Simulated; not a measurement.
## H-type MoSe2 bilayer (3R stacking): dipole of the cell against applied field, fitted and tested on a withheld row

System: H-type MoSe2 bilayer (3R stacking), 4 Se and 2 Mo in the cell. Cell as run: a = 3.283, b = 3.283, c = 27.733 Å, angles 90.0, 90.0, 120.0°, 6 atoms. From the study “H-type MoSe2 bilayer (3R stacking) in a perpendicular field”.

Method: plane-wave DFT, PBE-D4, built-in PAW; response to a field along the normal, atoms held. The program's warnings: xc potential rough in thin density. Semilocal functionals give gaps that are too small, and excitons are not included. The field series itself is without spin-orbit coupling.

Results; the value marked ? is withheld:

```
applied field (V/Å)  dipole of the cell (e·Å)
               -0.3                   -0.1708
               -0.1                         ?
                  0                    0.0034
                0.1                    0.0615
                0.5                    0.2940
```

Q: Choose a law, fit it, and give the withheld dipole of the cell (applied field = -0.1 V/Å).

**Law.** In a weak field the induced dipole is proportional to the field, so the points should lie on a straight line whose intercept is the permanent dipole. In symbols, p = c0 + c1 F, with dipole of the cell in e·Å.

**Fit.** Least squares on 4 rows: the means are 0.075 for F and 0.047025 for the value; the sums about the means are Sxx = 0.3275 and Sxy = 0.190282. So c1 = Sxy/Sxx = 0.581015 and c0 = 0.047025 − c1 × 0.075 = 0.0034489.

```csv
applied field (V/Å),computed,fit,computed − fit
-0.3,-0.1708,-0.17086,0.00006
0,0.0034,0.00345,-0.00005
0.1,0.0615,0.06155,-0.00005
0.5,0.2940,0.29396,0.00004
```

The slope, 0.581 e Å²/V, is the response of the cell; times 14.40 eV Å it is a polarisability volume α of 8.37 Å³. Over the cell's area of 9.336 Å², 4πα/A = 11.3 Å, which in a slab model is d (1 − 1/ε).

**Prediction.** At applied field = -0.1 V/Å the law predicts -0.05465 e·Å. The computed value is -0.0546 e·Å, within one unit of its last digit of the prediction. The row lies between fitted rows, so this is an interpolation. The miss is of the size of the rounding of the printed values.

Measured cost of this study's runs, whether or not they are used above (PBE-D4, MoSe2, 6 atoms, k-mesh 18×18×1, cutoff 420 eV), all on 4 threads of Intel Xeon Platinum 8559C (Emerald Rapids), shared host:

| run | runs | wall time |
| --- | --- | --- |
| SCF, bands and DOS | 2 | 23 to 26 s each |
| SCF and bands | 3 | 14 to 16 s each |

[Logs are printed without paths, hosts, clocks, repeated set-up lines and the standing remarks that a program may print on its own settings, such as how far it seeks lower states.]

[Hosts, paths, dates, database ids (printed as entryN), source tags and the programs' standing remarks are cut or masked in the printed files.]

[Maps of the electrostatic potential energy from the program leave out the sawtooth potential of an applied field or a dipole correction, so their vacuum need not be flat; planar profiles and work functions include it.]
